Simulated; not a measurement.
## Band gap of MoSO (2H monolayer (Janus)) from density functionals to GW

Which level of theory is worth its cost for the gap of MoSO (2H monolayer (Janus))?

Method: density functionals, hybrids and G0W0, plane waves, PAW.

## Step 1: Set-up

The cell holds 3 atoms: 1 Mo, 1 O and 1 S. Cell: a = 3.000 Å, b = 3.000 Å, c = 28.800 Å, α = 90.0°, β = 90.0°, γ = 120.0°. Vacuum lies along c.

The structure was relaxed with PBE. The runs that relaxed it are not among those shown. The Coulomb interaction is cut off across the vacuum.

## Step 2: PBE on the 9×9×1 mesh

Levels along a band path, at the cheap level, show where the edges lie and whether the meshes to come will hold them.

This step: DFT, PBE, plane waves, PAW; PAW set soft_1.

File input.yaml:

```yaml
crystal:
  lattice:
    - [3.0000149636, 0.0, 0.0]
    - [-1.5000074818, 2.5980891702, 0.0]
    - [0.0, 0.0, 28.8]
  atoms:
    - { symbol: Mo, position: [0.3333333333, 0.6666666667, 0.5083329186] }
    - { symbol: O, position: [0.6666666667, 0.3333333333, 0.5482210235] }
    - { symbol: S, position: [0.6666666667, 0.3333333333, 0.4517789765] }
  periodic: [true, true, false]
kpoints:
  mp_grid: { grid: [9, 9, 1] }
  band_path:
    path:
      - [0, 0, 0]
      - [0.5, 0, 0]
      - [0.3333333333333, 0.3333333333333, 0]
      - [0, 0, 0]
    npoints: 10
hamiltonian:
  xc: pbe
  pseudopotentials: { kind: paw, paw: { folder: soft_1 } }
scf:
  occupations: { method: fermi_dirac, width: 0.02 }
  n_extra_bands: 5
output:
  eigenvalues: true
  forces: true
  stress: true
  write_density: true
  write_potential: true
  elf: true
  volumetric_format: npy
```

Command:

```
$ dft run input.yaml --threads 4 --pin off --max-ram 17510MiB --backend cpu --events-out ev --progress --plain --runs-dir out
```

Numbers of over 12 decimals in the logs are rounded to 6 here.

What it wrote:

```text
scf.n_extra_bands = 5 over 13 filled bands (N_el = 26.0): the run solves 18 bands
Engine: dft, aarch64-unknown-linux-gnu
Pseudopotentials: kind: paw
Pseudopotential: Mo, paw, valence charge 14, recommended cutoff 420 eV (normal), soft_1/Mo.paw
Pseudopotential: O, paw, valence charge 6, recommended cutoff 420 eV (normal), soft_1/O.paw
Pseudopotential: S, paw, valence charge 6, recommended cutoff 420 eV (normal), soft_1/S.paw
Functional definition: PBE
  parameter kappa = 0.804
  parameter beta = 0.066725
  exchange = pbe_x(kappa = kappa, mu = beta*pi^2/3)
  correlation = pbe_c(beta = beta)
Crystal: 3 atoms, lattice volume = 224.476 Å³
Basis set: ecut = 420 eV, 4249 PW (Γ), exchange–correlation on 48×48×400 points (8 copies of the dense FFT grid, shifted against one another)
Bands: 18, of which v1, the nominal top of the filled ones, is band 13 counted from 1 (12 counted from 0)
Symmetry: 6 space group operations
Space group: P3m1 (ITA 156), of the structure as read, at distance tolerance 6.1e-5 Å
k-points: 12 of 81 (time reversal used)
Non-local potential: Mo, projectors of the file, l = 0: 3, l = 1: 2, l = 2: 2, l = 3: 1
Non-local potential: O, projectors of the file, l = 0: 2, l = 1: 2, l = 2: 1
Non-local potential: S, projectors of the file, l = 0: 2, l = 1: 2, l = 2: 1
PAW form: soft (Blöchl's): semilocal exchange-correlation on the pseudo side does not see the compensation charge
PAW one-centre angular grid: Mo, 590 points (default); XC on 64 Gauss nodes
PAW one-centre angular grid: O, 110 points (default); XC on 64 Gauss nodes
PAW one-centre angular grid: S, 110 points (default); XC on 64 Gauss nodes
Initial density: superposition of atomic densities (neutral atoms: chi_scale 0, normalization atom)
Initial wavefunctions: pseudopotential atomic-orbital guess
Functional: x = pbe(κ = 0.804, μ = 0.219515), c = pbe(β = 0.066725)
SCF iter   1: F=—  HF=-6430.268215 eV  |F-HF|=—  |Δ(HF+E_count)|=         —  Δρ=7.08e-2  dr2=1.43e1  ethr=3.10e-3  ⟨swp⟩=16.8  Hψ=2364  notcnv=0
preconditioner: auto → none  [insulator: Δε(μ)=1.979 eV  Ē_g=11.692 eV  σ=0.020 eV  W_gap=1.00  n_scr=16 (ndim 8)  ℏωp=10.5 eV  f_vac=0.774  D(μ)=0.00/eV (n_scr^D=0)  ε∞_Penn≈1.8]
SCF iter   2: F=—  HF=-6433.889357 eV  |F-HF|=—  |Δ(HF+E_count)|=    3.62e0  Δρ=1.44e-1  dr2=7.80e1  ethr=3.10e-3  ⟨swp⟩=6.9  Hψ=1001  notcnv=0  defer=12  recentre
preconditioner: auto → LDOS  [insulator: Δε(μ)=0.166 eV  Ē_g=9.359 eV  σ=0.020 eV  W_gap=0.83  n_scr=16 (ndim 8)  ℏωp=10.5 eV  f_vac=0.781  D(μ)=1.05/eV (n_scr^D=8)  ε∞_Penn≈2.3  β→1.0]
SCF iter   3: F=—  HF=-6427.925052 eV  |F-HF|=—  |Δ(HF+E_count)|=    5.96e0  Δρ=3.63e-2  dr2=4.75e0  ethr=3.10e-3  ⟨swp⟩=5.2  Hψ=854  notcnv=0  defer=6
SCF iter   4: F=—  HF=-6427.083036 eV  |F-HF|=—  |Δ(HF+E_count)|=   8.42e-1  Δρ=1.15e-2  dr2=6.16e-1  ethr=3.10e-3  ⟨swp⟩=4.0  Hψ=613  notcnv=0  defer=12
SCF iter   5: F=—  HF=-6427.116298 eV  |F-HF|=—  |Δ(HF+E_count)|=   3.33e-2  Δρ=9.16e-3  dr2=1.35e0  ethr=2.37e-3  ⟨swp⟩=4.0  Hψ=474  notcnv=0  defer=12
SCF iter   6: F=—  HF=-6426.991697 eV  |F-HF|=—  |Δ(HF+E_count)|=   1.25e-1  Δρ=2.33e-3  dr2=2.92e-2  ethr=2.37e-3  ⟨swp⟩=3.2  Hψ=331  notcnv=0  defer=12
SCF iter   7: F=—  HF=-6426.993618 eV  |F-HF|=—  |Δ(HF+E_count)|=   1.92e-3  Δρ=1.23e-3  dr2=5.10e-3  ethr=1.12e-4  ⟨swp⟩=4.1  Hψ=606  notcnv=0  defer=11
SCF iter   8: F=—  HF=-6426.992766 eV  |F-HF|=—  |Δ(HF+E_count)|=   8.52e-4  Δρ=2.83e-4  dr2=1.40e-4  ethr=1.96e-5  ⟨swp⟩=3.7  Hψ=490  notcnv=0  defer=11
SCF iter   9: F=—  HF=-6426.992753 eV  |F-HF|=—  |Δ(HF+E_count)|=   1.27e-5  Δρ=8.80e-5  dr2=1.58e-5  ethr=5.40e-7  ⟨swp⟩=3.9  Hψ=465  notcnv=0  defer=11
SCF iter  10: F=—  HF=-6426.992737 eV  |F-HF|=—  |Δ(HF+E_count)|=   1.65e-5  Δρ=2.27e-5  dr2=4.75e-7  ethr=6.08e-8  ⟨swp⟩=3.6  Hψ=456  notcnv=0  defer=11
SCF iter  11: F=-6426.992737 eV  HF=-6426.992737 eV  |F-HF|=1.92e-8  |Δ(HF+E_count)|=   1.81e-7  Δρ=5.91e-6  dr2=5.31e-8  ethr=3.85e-10  ⟨swp⟩=30.8  Hψ=2941  notcnv=0
SCF 1 converged in 11 iterations: F = -6426.992737 eV  dr2 = 5.31e-8
[...]
NSCF: frozen V_eff on 31 k-points
WARN: The output density's exchange-correlation potential varies sharply where the density is thin. Do not read a vacuum level from v_tot or v_xc, or from such a field of the output density. On a cell that repeats whose density bears no net charge and no dipole along the vacuum's axis use v_es (v_loc + v_h of the components); under efield.dipole_correction with no amplitude use v_es + v_field, which holds any externa [...]
SCF converged after 11 iterations
Free energy (F): -6426.992737 eV
Harris-Foulkes:  -6426.992737 eV  (|F-HF|=1.92e-8)
Internal energy: -6426.992737 eV  (E = F + TS)
E sigma→0 (E₀):  -6426.992737 eV
Fermi energy:    -5.260533 eV
--- Per-component energies (eV) ---
  E_band       = -610.369474
  E_kinetic    = 695.030479
  E_local      = -48305.094490  (includes V_loc(G=0)·N_el)
  E_nonlocal   = 233.637531
  E_hartree    = 23685.113296
  E_xc         = -336.587028
  E_vxc        = -393.600566  (∫ρ·V_xc dr)
  E_paw        = -3981.606249  (= ΣΔE_a)
  E_vpaw       = -210.581177  (= ΣTr[D̂ρ^β])
  E_aug_tail   = 0.000820  (compensation charges beyond the density's cutoff)
  E_ewald      = 21582.512904
  E_smearing   = -0.000000  (= −TS)
  E_closure    = 0.000000  (closes the sum)
  Σ components = -6426.992737   (vs F -6426.992737, Δ=0.00e0)
--- Forces (eV/Å), atoms counted from 1 ---
  atom   1  Mo    -0.00000000    -0.00000000    -0.00013884
  atom   2  O      0.00000000    -0.00000000     0.00009535
  atom   3  S     -0.00000000    -0.00000000    -0.00000475
  max |Σ_I F_I| component: 4.82e-5 eV/Å
--- 2D stress c σ (N/m, compression-positive) ---
       -0.002765       0.000000       0.000000
       -0.000000      -0.002765      -0.000000
        0.000000       0.000000       0.000000
  P = ½ c Tr σ = -0.0028 N/m
--- Band table (eV; the first three rows and the last of 12) ---
  k-point 0: bands = [... 9 lower, -9.0329, -8.0058, -8.0058, -5.7974, -3.7565, -3.7565, -3.1667, -3.1667, ... 1 higher]
  k-point 1: bands = [... 9 lower, -9.1391, -8.2193, -8.1751, -6.0317, -3.8541, -3.7084, -3.4874, -3.0407, ... 1 higher]
  k-point 2: bands = [... 9 lower, -9.8557, -8.4209, -8.3562, -6.7236, -4.1232, -3.8311, -3.3201, -2.5294, ... 1 higher]
  k-point 11: bands = [... 9 lower, -10.5553, -9.6032, -8.8161, -6.8374, -4.7098, -3.0239, -2.5180, -1.8240, ... 1 higher]
```

Elapsed: 4 s, on 4 threads of Arm Neoverse V2, shared host; peak memory 0.49 GiB; 12 s of CPU time.

Reading the cycles: dr2 is the Hartree energy of the density residual (eV), the measure of convergence; HF is the Harris–Foulkes estimate of the energy, which meets the free energy F at convergence.

This step gave:

```yaml
filled_bands: 13
gap: 1.088 eV
valence_top_at: Γ
conduction_bottom_at: K
least_direct_gap: 2.041 eV
cell_height: 28.80 Å
thickness_between_outer_atoms: 2.778 Å
ionisation_potential_top_face: 6.680 eV
electron_affinity_top_face: 5.592 eV
```

The gap is indirect, with the least direct gap 0.95 eV higher.

## Step 3: PBE+SOC on the 9×9×1 mesh

Spin-orbit coupling can split or shift the edges; a non-collinear run measures by how much.

This step: DFT, PBE with spin-orbit coupling, plane waves, PAW; PAW set soft_1.

input.yaml, the sections that differ from step 2:

```yaml
hamiltonian:
  xc: pbe
  pseudopotentials: { kind: paw_fr, paw: { folder: soft_1 } }
scf:
  occupations: { method: fermi_dirac, width: 0.02 }
  n_extra_bands: 10
magnetization:
  noncollinear: true
  spin_orbit: true
output:
  eigenvalues: true
  forces: true
  stress: true
# crystal, kpoints: as in step 2
```

What it wrote:

```text
[...]
non-collinear run that drives no moment, with spin-orbit: no starting moment large enough to seed its density (crystal.atoms[].spin), no starting occupations that ask for one, no magnetisation constraint and no magnetic field, so the semilocal B_xc is pinned to zero
Crystal: 3 atoms, lattice volume = 224.476 Å³
Basis set: ecut = 420 eV, 4249 PW (Γ), exchange–correlation on 48×48×400 points (8 copies of the dense FFT grid, shifted against one another)
Bands: 36, of which v1, the nominal top of the filled ones, is band 26 counted from 1 (25 counted from 0)
Symmetry: 6 space group operations + 6 with time reversal
[...]
k-points: 12 of 81 (time reversal used)
Projection manifold: j_resolved (fully-relativistic pseudo-atomic orbitals)
[...]
Fermi energy:    -5.260687 eV
[...]
--- Forces (eV/Å), atoms counted from 1 ---
  atom   1  Mo     0.00000000    -0.00000000     0.00108834
  atom   2  O      0.00000000    -0.00000000     0.00046873
  atom   3  S      0.00000000    -0.00000000    -0.00155967
  max |Σ_I F_I| component: 2.60e-6 eV/Å
--- 2D stress c σ (N/m, compression-positive) ---
       -0.001401       0.000000       0.000000
        0.000000      -0.001401       0.000000
        0.000000       0.000000       0.000000
  P = ½ c Tr σ = -0.0014 N/m
--- Band table (eV; the first three rows and the last of 12) ---
  k-point 0: bands = [... 22 lower, -7.9914, -7.9914, -5.7963, -5.7963, -3.7616, -3.7616, -3.7532, -3.7532, ... 6 higher]
  k-point 1: bands = [... 22 lower, -8.1811, -8.1550, -6.0318, -6.0294, -3.8983, -3.8285, -3.7277, -3.6736, ... 6 higher]
  k-point 2: bands = [... 22 lower, -8.3543, -8.3280, -6.7303, -6.7148, -4.1641, -4.0877, -3.8386, -3.8223, ... 6 higher]
  k-point 11: bands = [... 22 lower, -8.8270, -8.8067, -6.9060, -6.7662, -4.7138, -4.7084, -3.0516, -3.0001, ... 6 higher]
[key lines of the parts left out:]
SCF converged after 11 iterations
Magnetization: |M| = 0.0000 μB,  M = (+0.0000, +0.0000, +0.0000) μB
Free energy (F): -6428.167008 eV
```

Run time: 17 s. Hardware: 4 threads; peak memory 1 GiB.

This step gave:

- filled bands: 26
- gap: 1.083 eV
- valence top at: Γ
- conduction bottom at: K
- least direct gap: 2.028 eV
- cell height: 28.80 Å
- thickness between outer atoms: 2.778 Å
- ionisation potential (top face): 6.678 eV
- electron affinity (top face): 5.596 eV

The gap stands −0.01 eV against PBE.

## Step 4: r2SCAN on the 9×9×1 mesh

The meta-GGA depends on the orbitals through the kinetic-energy density, which usually opens the gap somewhat.

This step: DFT, r2SCAN, plane waves, PAW; PAW set soft_1.

input.yaml, the sections that differ from step 3:

```yaml
kpoints:
  mp_grid: { grid: [9, 9, 1] }
  band_path:
    path: [[0.0, 0.0, 0.0], [0.5, 0.0, 0.0], [0.3333333333, 0.3333333333, 0.0]]
    npoints: 1
hamiltonian:
  xc: r2scan
  pseudopotentials: { kind: paw, paw: { folder: soft_1 } }
scf:
  occupations: { method: fixed }
  n_extra_bands: 5
# crystal, output: as in step 3
# magnetization: removed
```

What it wrote:

```text
[...]
Crystal: 3 atoms, lattice volume = 224.476 Å³
Basis set: ecut = 500 eV, 5817 PW (Γ), exchange–correlation on 96×96×864 points (64 copies of the dense FFT grid, shifted against one another)
Bands: 18, of which v1, the nominal top of the filled ones, is band 13 counted from 1 (12 counted from 0)
Symmetry: 6 space group operations
[...]
k-point 0: bands = [... 9 lower, -9.4159, -8.3448, -8.3448, -6.0305, -3.7849, -3.7849, -3.2208, -3.2208, ... 1 higher]
  k-point 1: bands = [... 9 lower, -9.5293, -8.5655, -8.5180, -6.2723, -3.8927, -3.7670, -3.5045, -3.0633, ... 1 higher]
  k-point 2: bands = [... 9 lower, -10.2617, -8.7840, -8.7093, -6.9783, -4.1770, -3.9176, -3.3123, -2.5181, ... 1 higher]
  k-point 11: bands = [... 9 lower, -10.9789, -9.9856, -9.2184, -7.0997, -4.8504, -3.0345, -2.5406, -1.7685, ... 1 higher]
[key lines of the parts left out:]
SCF converged after 11 iterations
Free energy (F): -6443.561777 eV
Fermi energy:    -6.030457 eV
P = ½ c Tr σ = -1.2638 N/m
```

It took 5.8 s on 4 threads; peak memory 0.89 GiB.

This step gave:

```yaml
gap: 1.180 eV
valence_top_at: Γ
conduction_bottom_at: K
least_direct_gap: 2.246 eV
ionisation_potential_top_face: 6.964 eV
electron_affinity_top_face: 5.784 eV
```

The gap stands +0.09 eV against PBE.

## Step 5: HSE06 on the 6×6×1 mesh

The screened hybrid is the usual rung above semilocal functionals: a quarter of exact exchange, cut off beyond a few ångström.

This step: DFT, HSE06, plane waves, PAW; PAW set soft_1.

Edit input.yaml of step 4 so:

```diff
@@ -11,3 +11,3 @@
 kpoints:
-  mp_grid: { grid: [9, 9, 1] }
+  mp_grid: { grid: [6, 6, 1] }
   band_path:
@@ -16,3 +16,3 @@
 hamiltonian:
-  xc: r2scan
+  xc: hse06
   pseudopotentials: { kind: paw, paw: { folder: soft_1 } }
@@ -21,5 +21,4 @@
   n_extra_bands: 5
+  convergence: { dr2_threshold: 1.0e-10 }
 output:
   eigenvalues: true
-  forces: true
-  stress: true
```

What it wrote:

```text
[...]
davidson cushion auto → on  (no smearing: the cushion is to keep the highest requested band from converging to the state above it; pin scf.eigensolver.cushion to override)
Crystal: 3 atoms, lattice volume = 224.476 Å³
Basis set: ecut = 420 eV, 4249 PW (Γ)
Bands: 18, of which v1, the nominal top of the filled ones, is band 13 counted from 1 (12 counted from 0)
Symmetry: 6 space group operations
[...]
k-points: 7 of 36 (time reversal used)
[...]
k-point 0: bands = [... 9 lower, -10.0595, -8.8000, -8.8000, -6.3819, -3.5037, -3.5037, -2.9191, -2.9191, ... 1 higher]
  k-point 1: bands = [... 9 lower, -10.4577, -9.2507, -9.1256, -7.0097, -3.8429, -3.5900, -3.1922, -2.4420, ... 1 higher]
  k-point 2: bands = [... 9 lower, -11.6929, -9.5528, -9.0595, -7.9454, -3.9094, -3.7204, -2.5046, -1.5743, ... 1 higher]
  k-point 6: bands = [... 9 lower, -11.8374, -10.7200, -9.8839, -7.4432, -4.7471, -2.7135, -2.1563, -1.3250, ... 1 higher]
  the weakly bound empty levels are not read free of the cell's end (exact_exchange)
[key lines of the parts left out:]
Free energy (F): -6429.029041 eV
Fermi energy:    -6.381891 eV
```

Elapsed: 32 s, on 4 threads; peak memory 2.5 GiB.

This step gave:

| Item | Value |
| --- | --- |
| gap | 1.635 eV |
| valence top at | Γ |
| conduction bottom at | K |
| least direct gap | 2.696 eV |
| ionisation potential (top face) | 7.419 eV |
| electron affinity (top face) | 5.784 eV |

The gap stands +0.55 eV against PBE.

## Step 6: PBE0 on the 6×6×1 mesh

PBE0 differs from HSE06 by long-range exchange, so the pair shows what that tail is worth.

This step: DFT, PBE0, plane waves, PAW; PAW set soft_1.

Edit input.yaml of step 5 so:

```diff
@@ -16,3 +16,3 @@
 hamiltonian:
-  xc: hse06
+  xc: pbe0
   pseudopotentials: { kind: paw, paw: { folder: soft_1 } }
@@ -21,3 +21,2 @@
   n_extra_bands: 5
-  convergence: { dr2_threshold: 1.0e-10 }
 output:
```

What it wrote:

```text
[...]
Crystal: 3 atoms, lattice volume = 224.476 Å³
Basis set: ecut = 420 eV, 4249 PW (Γ)
Bands: 18, of which v1, the nominal top of the filled ones, is band 13 counted from 1 (12 counted from 0)
Symmetry: 6 space group operations
[...]
k-points: 7 of 36 (time reversal used)
[...]
k-point 0: bands = [... 9 lower, -10.4697, -9.1813, -9.1813, -6.7392, -3.1477, -3.1477, -2.5562, -2.5562, ... 1 higher]
  k-point 1: bands = [... 9 lower, -10.8650, -9.6425, -9.5136, -7.3819, -3.4898, -3.2353, -2.8301, -2.0697, ... 1 higher]
  k-point 2: bands = [... 9 lower, -12.0986, -9.9528, -9.4496, -8.3368, -3.5463, -3.3685, -2.1336, -1.1945, ... 1 higher]
  k-point 6: bands = [... 9 lower, -12.2510, -11.1228, -10.2848, -7.8076, -4.4225, -2.3478, -1.7760, -0.9430, ... 1 higher]
  the weakly bound empty levels are not read free of the cell's end (exact_exchange)
[key lines of the parts left out:]
Free energy (F): -6428.900750 eV
Fermi energy:    -6.739216 eV
```

Elapsed: 28 s, on 4 threads; peak memory 2.5 GiB.

Numbers from this step:

```
gap                             : 2.317 eV
valence top at                  : Γ
conduction bottom at            : K
least direct gap                : 3.385 eV
ionisation potential (top face) : 7.784 eV
electron affinity (top face)    : 5.467 eV
```

The gap stands +1.23 eV against PBE.

(Part 1 of 2 ends here.)

[Paths, hosts, dates, memory and timing lines, banners, echoed tables and standing remarks are left out of the program output.]

[Logs are printed without paths, hosts, clocks, repeated set-up lines and the standing remarks that a program may print on its own settings, such as how far it seeks lower states.]

[Runs of the session that timed out or met a known fault of the program may be left out.]

[Cells called generated may have been cut or substituted from an entry of the Crystallography Open Database or the Materials Project.]

[Hosts, paths, dates, database ids (printed as entryN), source tags and the programs' standing remarks are cut or masked in the printed files.]
